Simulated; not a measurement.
## Alpha-In2S3 ferroelectric layer bilayer (AB) in a perpendicular field

What dipole does a perpendicular field induce in the alpha-In2S3 ferroelectric layer bilayer (AB)? A positive field points along +c.

Calculated with an electronic-structure code; plane-wave DFT, PBE-D3(BJ), built-in PAW, in the first sound run; inputs show where later runs differ.

This is a report of a sequence of runs, with most program output left out.

## (1) The starting structure

The cell holds 10 atoms: 6 S and 4 In. Cell: a = 3.940 Å, b = 3.940 Å, c = 63.550 Å, α = 90.0°, β = 90.0°, γ = 120.0°. Regions: layer 1: alpha-In2S3 ferroelectric layer, 5 atoms (3 S and 2 In); layer 2: alpha-In2S3 ferroelectric layer, 5 atoms (3 S and 2 In). Vacuum lies along c.

Coordinates:

```cif
data_structure
_symmetry_space_group_name_H-M 'P 1'
_symmetry_Int_Tables_number 1
_cell_length_a 3.9400
_cell_length_b 3.9400
_cell_length_c 63.5501
_cell_angle_alpha 90.000
_cell_angle_beta 90.000
_cell_angle_gamma 120.000
_cell_volume 854.36
loop_
_atom_site_label
_atom_site_type_symbol
_atom_site_fract_x
_atom_site_fract_y
_atom_site_fract_z
_atom_site_occupancy
S1 S 0.00000 0.00000 0.37215 1
In2 In 0.33333 0.66667 0.39163 1
S3 S 0.33333 0.66667 0.43050 1
In4 In 0.66667 0.33333 0.45673 1
S5 S 0.00000 0.00000 0.47640 1
S6 S 0.66667 0.33333 0.52360 1
In7 In 0.00000 0.00000 0.54309 1
S8 S 0.00000 0.00000 0.58196 1
In9 In 0.33333 0.66667 0.60818 1
S10 S 0.66667 0.33333 0.62785 1
```

## (2) Relaxing the slab

The starting cell is a guess, so the in-plane lattice and the atoms are relaxed first, with the slab cut off from its images along the normal.

input.yaml

```yaml
crystal:
  lattice:
    - [3.94, 0.0, 0.0]
    - [-1.97, 3.4121400909, 0.0]
    - [0.0, 0.0, 63.5501318428]
  atoms:
    - { symbol: S, position: [0.0, 0.0, 0.372147143] }
    - { symbol: In, position: [0.3333333333, 0.6666666667, 0.3916336893] }
    - { symbol: S, position: [0.3333333333, 0.6666666667, 0.4305006425] }
    - { symbol: In, position: [0.6666666667, 0.3333333333, 0.4567270764] }
    - { symbol: S, position: [0.0, 0.0, 0.4763965871] }
    - { symbol: S, position: [0.6666666667, 0.3333333333, 0.5236034129] }
    - { symbol: In, position: [0.0, 0.0, 0.5430899592] }
    - { symbol: S, position: [0.0, 0.0, 0.5819569124] }
    - { symbol: In, position: [0.3333333333, 0.6666666667, 0.6081833463] }
    - { symbol: S, position: [0.6666666667, 0.3333333333, 0.627852857] }
  periodic: [true, true, false]
kpoints:
  mp_grid: { grid: [12, 12, 1] }
hamiltonian:
  xc: pbe
  dispersion: d3bj
scf:
  occupations: { method: fermi_dirac, width: 0.05 }
  convergence: { dr2_threshold: 1.0e-09 }
relax:
  f_tol: 0.004
  max_steps: 90
  cell: {}
output:
  write_potential: true
  write_density: true
  volumetric_format: npy
```

Launch:

```bash
$ dft run input.yaml --threads 4 --pin off --max-ram 12288MiB --backend cpu --events-out ev --progress --plain --runs-dir out
```

Run time: 4.2 min. Hardware: 4 threads of Arm Neoverse V1, shared host; peak memory 1.7 GiB; 17 min of CPU time.

Relaxation path:

| step | energy less that of the first step (eV) | largest force component (eV/Å) | volume (Å³) |
| --- | --- | --- | --- |
| 1 | 0.0000 | 0.7562 | 854.36 |
| 2 | -0.1958 | 0.3370 | 834.86 |
| 3 | -0.2422 | 0.1456 | 829.43 |
| 4 | -0.2443 | 0.0612 | 830.11 |
| 5 | -0.2446 | 0.0200 | 830.69 |
| 6 | -0.2446 | 0.0220 | 830.61 |
| 7 | -0.2447 | 0.0004 | 830.53 |
| 8* | -0.2433 | 0.0006 | 830.53 |

Relaxation steps marked * repeat the geometry before them on a plane-wave basis chosen anew for their cell, so energy and pressure can jump there.

Forces are held to the 6 operations that the run works with; a distortion that breaks them can't arise in this run.

| cell as run | before | after | change |
| --- | --- | --- | --- |
| a (Å) | 3.940 | 3.885 | -1.4 % |
| b (Å) | 3.940 | 3.885 | -1.4 % |

The atoms that moved most (Å, along periodic axes as changes of fractional coordinates times the final cell, across vacuum about the mean position):

| atom | dx | dy | dz | length |
| --- | --- | --- | --- | --- |
| S1 | 0.000 | 0.000 | 0.305 | 0.305 |
| S10 | 0.000 | 0.000 | -0.269 | 0.269 |
| In9 | 0.000 | 0.000 | -0.241 | 0.241 |
| In2 | 0.000 | 0.000 | 0.222 | 0.222 |
| S8 | 0.000 | 0.000 | -0.186 | 0.186 |
| S3 | 0.000 | 0.000 | 0.151 | 0.151 |
| In7 | 0.000 | 0.000 | -0.114 | 0.114 |
| In4 | 0.000 | 0.000 | 0.094 | 0.094 |

Numbers from this step:

```yaml
energy_at_zero_smearing: -27811.7257 eV
```

The lattice constant a goes from 3.940 to 3.885 Å.

## (3) Atoms held, field 0, start network

A sawtooth potential applies the field, turning back in the middle of the vacuum. With the dipole correction the typed value is the field outside the slab. The induced dipole is small, so the SCF threshold is tight.

The cell differs from the one that the last finished run ended in (c 63.550 → 33.676 Å).

input.yaml

```yaml
crystal:
  lattice:
    - [3.8846654571, 0.0, 0.0]
    - [-1.9423327285, 3.364218971, 0.0]
    - [0.0, 0.0, 33.6761213852]
  atoms:
    - { symbol: S, position: [0.0, 0.0, 0.2672516795] }
    - { symbol: In, position: [0.3333333333, 0.6666666667, 0.3015795151] }
    - { symbol: S, position: [0.3333333333, 0.6666666667, 0.3728099405] }
    - { symbol: In, position: [0.6666666667, 0.3333333333, 0.4205877678] }
    - { symbol: S, position: [0.0, 0.0, 0.4566622681] }
    - { symbol: S, position: [0.6666666667, 0.3333333333, 0.5434195076] }
    - { symbol: In, position: [0.0, 0.0, 0.5773868371] }
    - { symbol: S, position: [0.0, 0.0, 0.6486058146] }
    - { symbol: In, position: [0.3333333333, 0.6666666667, 0.6964812503] }
    - { symbol: S, position: [0.6666666667, 0.3333333333, 0.7327483205] }
kpoints:
  mp_grid: { grid: [12, 12, 1] }
  band_path:
    path: [[0, 0, 0], [0.5, 0, 0], [0.33333333, 0.33333333, 0], [0, 0, 0]]
    npoints: 16
hamiltonian:
  xc: pbe
  dispersion: d3bj
scf:
  occupations: { method: fermi_dirac, width: 0.02585 }
  convergence: { dr2_threshold: 1.0e-10 }
efield:
  axis: 3
  dipole_correction: true
  ramp_position: 0.97
  ramp_width: 0.06
  amplitude: 0
output:
  dos: { projected: true, e_range: [-6, 5] }
  bader: true
  write_potential: true
  write_density: true
  volumetric_format: npy
  elf: true
```

It took 57 s on 4 threads; peak memory 1.4 GiB; 3.8 min of CPU time.

This step gave:

- energy at zero smearing: -27811.7273 eV
- work function, upper face: 6.976 eV
- work function, lower face: 4.302 eV
- dipole along the normal: -0.1931 e·Å
- step between the vacuum levels: 2.674 eV

Running mean over a fixed 2.7 Å (it still follows the layers) of the planar mean; the ramp of the sawtooth is left out. Table of electron's electrostatic potential energy less the Fermi level by z:

z (Å), electron's electrostatic potential energy less the Fermi level (eV) and a bar from the least value:
```
        4       4.30 ########################
        5       4.30 ########################
        6       4.28 ########################
        7       3.73 #######################
        8       0.17 ###############
        9      -4.83 ####
       10      -6.47 
       11      -3.74 ######
       12      -1.88 ##########
       13      -4.00 ######
       14      -5.86 #
       15      -4.91 ###
       16      -0.42 #############
       17       1.24 #################
       18      -2.26 #########
       19      -5.61 ##
       20      -3.25 #######
       21      -1.09 ############
       22      -1.70 ###########
       23      -4.37 #####
       24      -4.38 #####
       25      -0.35 ##############
       26       4.31 ########################
       27       6.77 ##############################
       28       6.97 ##############################
       29       6.98 ##############################
       30       6.98 ##############################
```

The density of states has structure finer than the step of the table below, so its rows give means over 0.25 eV, whole bins alone (the curve runs from -6 to 1.99 eV). Peaks (eV: height): -5.370: 11.3, -4.700: 22.5, -3.570: 14.5, -3.460: 17.6, -1.560: 12.9, -0.600: 21.0, -0.290: 18.2.

Table of density of states by energy, zero at the Fermi level; means over each step:

| energy (eV) | density of states (states/eV a cell) |
| --- | --- |
| -5.75 | 2.49 |
| -5.50 | 3.16 |
| -5.25 | 1.55 |
| -5.00 | 3.50 |
| -4.75 | 7.22 |
| -4.50 | 4.59 |
| -4.25 | 4.68 |
| -4.00 | 5.10 |
| -3.75 | 4.26 |
| -3.50 | 10.2 |
| -3.25 | 8.14 |
| -3.00 | 7.49 |
| -2.75 | 7.45 |
| -2.50 | 5.65 |
| -2.25 | 7.31 |
| -2.00 | 7.70 |
| -1.75 | 7.01 |
| -1.50 | 8.90 |
| -1.25 | 4.18 |
| -1.00 | 3.11 |
| -0.75 | 3.66 |
| -0.50 | 4.46 |
| -0.25 | 7.36 |
| 0.00 | 0.655 |
| 0.25 | 0.220 |
| 0.50 | 0.276 |
| 0.75 | 0.592 |
| 1.00 | 2.36 |
| 1.25 | 2.75 |
| 1.50 | 4.08 |
| 1.75 | 3.38 |

Projected DOS per atom over height of the atomic layer and energy from the Fermi level. Layers: S In S In S S In S In S from below.

Ten even steps from '_' (0.00 states/eV) to '@' (3.11 states/eV), each cell a mean:
```
..::..::..__________
::--..::..__________
::--________________
____________________
____________________
______________..__::
______________**__@@
______________--__##
__________..__--__--
____++__@@::__--__::
____--__++--__==..--
____--__==**__--..::
..__--__--++....__..
--__==..--==..::....
**__--..::++::--....
**....__..::..::..__
++..::......________
==..::....__________
--::==....____......
..____________..::..
__________::::..____
______..__----______
```
Columns: height of the atomic layer (Å) from 9 to 24.7 (not evenly spaced); rows upwards: energy from the Fermi level (eV) from -5.96 to 1.96.

Electronic bands along the path, in eV, zero at the Fermi level:

| point | band 41 | band 42 | band 43 | band 44 | band 45 | band 46 | band 47 | band 48 |
| --- | --- | --- | --- | --- | --- | --- | --- | --- |
| Γ | -0.50 | -0.50 | -0.11 | -0.11 | -0.04 | 1.11 | 1.81 | 2.68 |
| halfway | -1.25 | -1.25 | -0.60 | -0.10 | 1.06 | 1.87 | 2.30 | 2.67 |
| M | -1.78 | -1.47 | -0.57 | -0.22 | 0.80 | 1.22 | 1.92 | 2.18 |
| halfway | -1.93 | -1.57 | -1.00 | -0.31 | 1.41 | 1.56 | 2.60 | 2.73 |
| K | -2.14 | -1.66 | -1.35 | -0.27 | 1.61 | 1.78 | 2.83 | 3.06 |
| halfway | -1.46 | -0.98 | -0.66 | -0.41 | 1.39 | 2.05 | 2.62 | 3.01 |
| Γ | -0.50 | -0.50 | -0.11 | -0.11 | -0.04 | 1.11 | 1.81 | 2.68 |

ELF in the ca plane at fractional y = 0.000, with atoms of S and In within 0.2 Å of it. It is the smooth field of the valence electrons, not physical close to the nuclei.

Ten even steps from '0' (0.00) to '9' (0.93), each cell a mean:
```
00000000000000247999437862000000014785279940
00000000000000136899888741000111002688899720
00000000000000013578887421112454211367886300
00000000000000000123433221125787421123432002
00000000000000000000111122236788521111100004
00000000000000000001122122235788521112210003
00000000000000001346664321124676311246664101
00000000000000024789988631001232112578898510
00000000000000146899768852000000003787689830
00000000000000247998116862000000014772069950
```
Columns run along c (16.0 Å, from fractional 0.05 to 0.52 of the cell), rows up along a (3.9 Å). Atoms in or near the plane, at fractional coordinates: S at (0.27, 0.00), S at (0.46, 0.00).

Valence density in the ca plane at fractional y = 0.000, with atoms of S and In within 0.2 Å of it. It is the smooth field of the valence electrons, not physical close to the nuclei.

Ten even steps from '0' (0.0 e/Å³) to '9' (1.1 e/Å³), each cell a mean:
```
00000000000000000149768510000000001378597200
00000000000000000026886310000000001258873100
00000000000000000012333210000011111123321000
00000000000000000000111111001122111111100000
00000000000000000000001221101233222211000000
00000000000000000000011221001222222211000000
00000000000000000001122110000111111122210000
00000000000000000013564210000000001235642100
00000000000000000138998410000000001369995200
00000000000000000159438520000000001386287200
```
Columns run along c (16.0 Å, from fractional 0.05 to 0.52 of the cell), rows up along a (3.9 Å). Atoms in or near the plane, at fractional coordinates: S at (0.27, 0.00), S at (0.46, 0.00).

Electrostatic potential energy in the ca plane at fractional y = 0.000, with atoms of S and In within 0.2 Å of it. With pseudopotentials it is smooth inside the atoms' cores, unlike the true potential.

Values in eV, 6 rows by 16 columns, each cell a mean:
```
  7   7   6   6   6   6   0 -29 -10   4   5   5   3 -22 -19   5
  7   7   6   6   6   6   5  -3  -1   2   5   4   2  -2   1   6
  7   7   6   6   6   6   5   3  -3   0   3   1  -3   0   5   6
  7   7   6   6   6   6   5   3  -2   0   3   2  -2   1   5   6
  7   7   6   6   6   6   4 -11  -2   3   5   5   3  -7  -4   6
  7   7   6   6   6   6  -2 -30 -13   4   6   6   3 -25 -22   5
```
Columns run along c (16.0 Å, from fractional 0.05 to 0.52 of the cell; values clipped at the 3rd and 97th percentile), rows up along a (3.9 Å). Atoms in or near the plane, at fractional coordinates: S at (0.27, 0.00), S at (0.46, 0.00).

The work function of the upper face is 6.98 eV.

## (4) Single point, field 0.1 V/Å

Changes to input.yaml since step 3:

```diff
@@ -30,8 +30,6 @@
   dipole_correction: true
-  ramp_position: 0.97
-  ramp_width: 0.06
-  amplitude: 0
+  ramp_position: 0.9629
+  ramp_width: 0.0742
+  amplitude: 0.1
 output:
-  dos: { projected: true, e_range: [-6, 5] }
-  bader: true
   write_potential: true
@@ -39,2 +37 @@
   volumetric_format: npy
-  elf: true
```

It took 43 s on 4 threads; peak memory 1.3 GiB.

The dipole is -0.0746 e·Å, 0.118 e·Å from its value without field.

## (5) Atoms held, field -0.1 V/Å

Changes to input.yaml since step 4:

```diff
@@ -32,3 +32,3 @@
   ramp_width: 0.0742
-  amplitude: 0.1
+  amplitude: -0.1
 output:
```

Elapsed: 43 s, on 4 threads; peak memory 1.3 GiB; 2.8 min of CPU time.

The dipole is -0.316 e·Å, -0.122 e·Å from its value without field, and the gap 0.090 eV.

## (6) Single point, field 0.2 V/Å

Changes to input.yaml since step 5:

```diff
@@ -32,3 +32,3 @@
   ramp_width: 0.0742
-  amplitude: -0.1
+  amplitude: 0.2
 output:
```

Wall time 45 s (4 threads); peak memory 1.3 GiB.

The dipole is 0.0462 e·Å, 0.239 e·Å from its value without field.

## (7) Atoms held, field -0.2 V/Å

Changes to input.yaml since step 6:

```diff
@@ -32,3 +32,3 @@
   ramp_width: 0.0742
-  amplitude: 0.2
+  amplitude: -0.2
 output:
```

Elapsed: 41 s, on 4 threads; peak memory 1.3 GiB; 2.7 min of CPU time.

The dipole is -0.436 e·Å, -0.243 e·Å from its value without field, and the gap 0.168 eV.

## (8) Atoms held, field 0.35 V/Å

Changes to input.yaml since step 7:

```diff
@@ -30,6 +30,8 @@
   dipole_correction: true
-  ramp_position: 0.9629
-  ramp_width: 0.0742
-  amplitude: -0.2
+  ramp_position: 0.9455
+  ramp_width: 0.109
+  amplitude: 0.35
 output:
+  dos: { projected: true, e_range: [-6, 5] }
+  bader: true
   write_potential: true
@@ -37 +39,2 @@
   volumetric_format: npy
+  elf: true
```

It took 68 s on 4 threads; peak memory 1.4 GiB; 4.5 min of CPU time.

The dipole is 0.234 e·Å, 0.427 e·Å from its value without field.

## (9) Response, atoms held

This step: plane-wave DFT, PBE-D3(BJ), built-in PAW; response to a field along the normal, atoms held.

The dipoles give the slope, and the difference of two potentials shows where the field is screened.

Numbers from this step:

* equivalent conductor thickness p/(ε₀AE): 16.68 Å
* distance between the outer atoms: 15.68 Å

The dipole of the cell by applied field:

| applied field (V/Å) | dipole of the cell (e·Å) |
| --- | --- |
| -0.200 | -0.436 |
| -0.100 | -0.316 |
| 0.000 | -0.193 |
| 0.100 | -0.0746 |
| 0.200 | 0.0462 |
| 0.350 | 0.234 |

Local field over the applied field, running mean. From the potentials at -0.1 and 0.1 V/Å; running mean over 2.5 Å. The local field over applied field by z:

| z (Å) | local field over applied field |
| --- | --- |
| 4.5 | 0.999 |
| 5.0 | 0.997 |
| 5.5 | 0.991 |
| 6.0 | 0.973 |
| 6.5 | 0.928 |
| 7.0 | 0.833 |
| 7.5 | 0.687 |
| 8.0 | 0.518 |
| 8.5 | 0.342 |
| 9.0 | 0.191 |
| 9.5 | 0.105 |
| 10.0 | 0.0720 |
| 10.5 | 0.0582 |
| 11.0 | 0.0590 |
| 11.5 | 0.0571 |
| 12.0 | 0.0417 |
| 12.5 | 0.0353 |
| 13.0 | 0.0374 |
| 13.5 | 0.0363 |
| 14.0 | 0.0385 |
| 14.5 | 0.0467 |
| 15.0 | 0.0576 |
| 15.5 | 0.0850 |
| 16.0 | 0.122 |
| 16.5 | 0.148 |
| 17.0 | 0.152 |
| 17.5 | 0.134 |
| 18.0 | 0.0974 |
| 18.5 | 0.0636 |
| 19.0 | 0.0501 |
| 19.5 | 0.0472 |
| 20.0 | 0.0450 |
| 20.5 | 0.0442 |
| 21.0 | 0.0370 |
| 21.5 | 0.0330 |
| 22.0 | 0.0405 |
| 22.5 | 0.0454 |
| 23.0 | 0.0427 |
| 23.5 | 0.0539 |
| 24.0 | 0.0845 |
| 24.5 | 0.156 |
| 25.0 | 0.290 |
| 25.5 | 0.467 |
| 26.0 | 0.645 |
| 26.5 | 0.800 |
| 27.0 | 0.909 |
| 27.5 | 0.966 |
| 28.0 | 0.988 |
| 28.5 | 0.996 |
| 29.0 | 0.999 |

Electrons, planar mean, per unit field. The induced electron density by z:

z (Å), induced electron density (e/Å³ per V/Å) and a bar from the least value:
```
      4.5    0.00000 ###############
      5.0    0.00001 ###############
      5.5    0.00004 ###############
      6.0    0.00012 ###############
      6.5    0.00035 ################
      7.0    0.00093 ###################
      7.5    0.00214 ########################
      8.0    0.00340 ##############################
      8.5    0.00222 #########################
      9.0    0.00099 ###################
      9.5    0.00091 ###################
     10.0   -0.00070 ############
     10.5   -0.00062 ############
     11.0    0.00042 #################
     11.5    0.00043 #################
     12.0    0.00006 ###############
     12.5    0.00049 #################
     13.0   -0.00059 ############
     13.5   -0.00043 #############
     14.0    0.00039 ################
     14.5    0.00034 ################
     15.0   -0.00019 ##############
     15.5   -0.00049 ############
     16.0   -0.00101 ##########
     16.5   -0.00069 ############
     17.0    0.00037 ################
     17.5    0.00105 ###################
     18.0    0.00061 #################
     18.5    0.00031 ################
     19.0   -0.00004 ###############
     19.5   -0.00059 ############
     20.0   -0.00009 ##############
     20.5    0.00056 #################
     21.0    0.00019 ################
     21.5    0.00004 ###############
     22.0   -0.00013 ##############
     22.5   -0.00084 ###########
     23.0    0.00016 ###############
     23.5    0.00084 ##################
     24.0    0.00007 ###############
     24.5   -0.00145 ########
     25.0   -0.00184 ######
     25.5   -0.00326 
     26.0   -0.00257 ###
     26.5   -0.00120 #########
     27.0   -0.00046 #############
     27.5   -0.00016 ##############
     28.0   -0.00005 ##############
     28.5   -0.00001 ###############
     29.0    0.00000 ###############
```

The smaller of the gaps on the path and on the k-mesh, counted as 0 under 0.03 eV. Gap against applied field:

| applied field (V/Å) | gap (eV) |
| --- | --- |
| -0.200 | 0.168 |
| -0.100 | 0.09 |
| 0.000 | 0 |
| 0.100 | 0 |
| 0.200 | 0 |
| 0.350 | 0 |

By hand: between -0.1 and 0.1 V/Å the dipole changes by 0.2409 e·Å, a slope of 1.205 e·Å²/V. A perfect conductor of thickness t has p = ε₀AEt, so t = 180.95 × 1.205 / 13.069 = 16.68 Å (e/ε₀ = 180.95 V·Å, A in Å²).

The induced dipole is that of a conductor 16.68 Å thick.

(Continued in part 2 of 2.)

[Logs are printed without paths, hosts, clocks, repeated set-up lines and the standing remarks that a program may print on its own settings, such as how far it seeks lower states.]

[Hosts, paths, dates, database ids (printed as entryN), source tags and the programs' standing remarks are cut or masked in the printed files.]

[Maps of the electrostatic potential energy from the program leave out the sawtooth potential of an applied field or a dipole correction, so their vacuum need not be flat; planar profiles and work functions include it.]

[The density of states shown here was stored with 400 of the rows of the run's finer table, so its peaks can read low, often by over a quarter, or be missed, and its means over a window can be off by a tenth or more.]
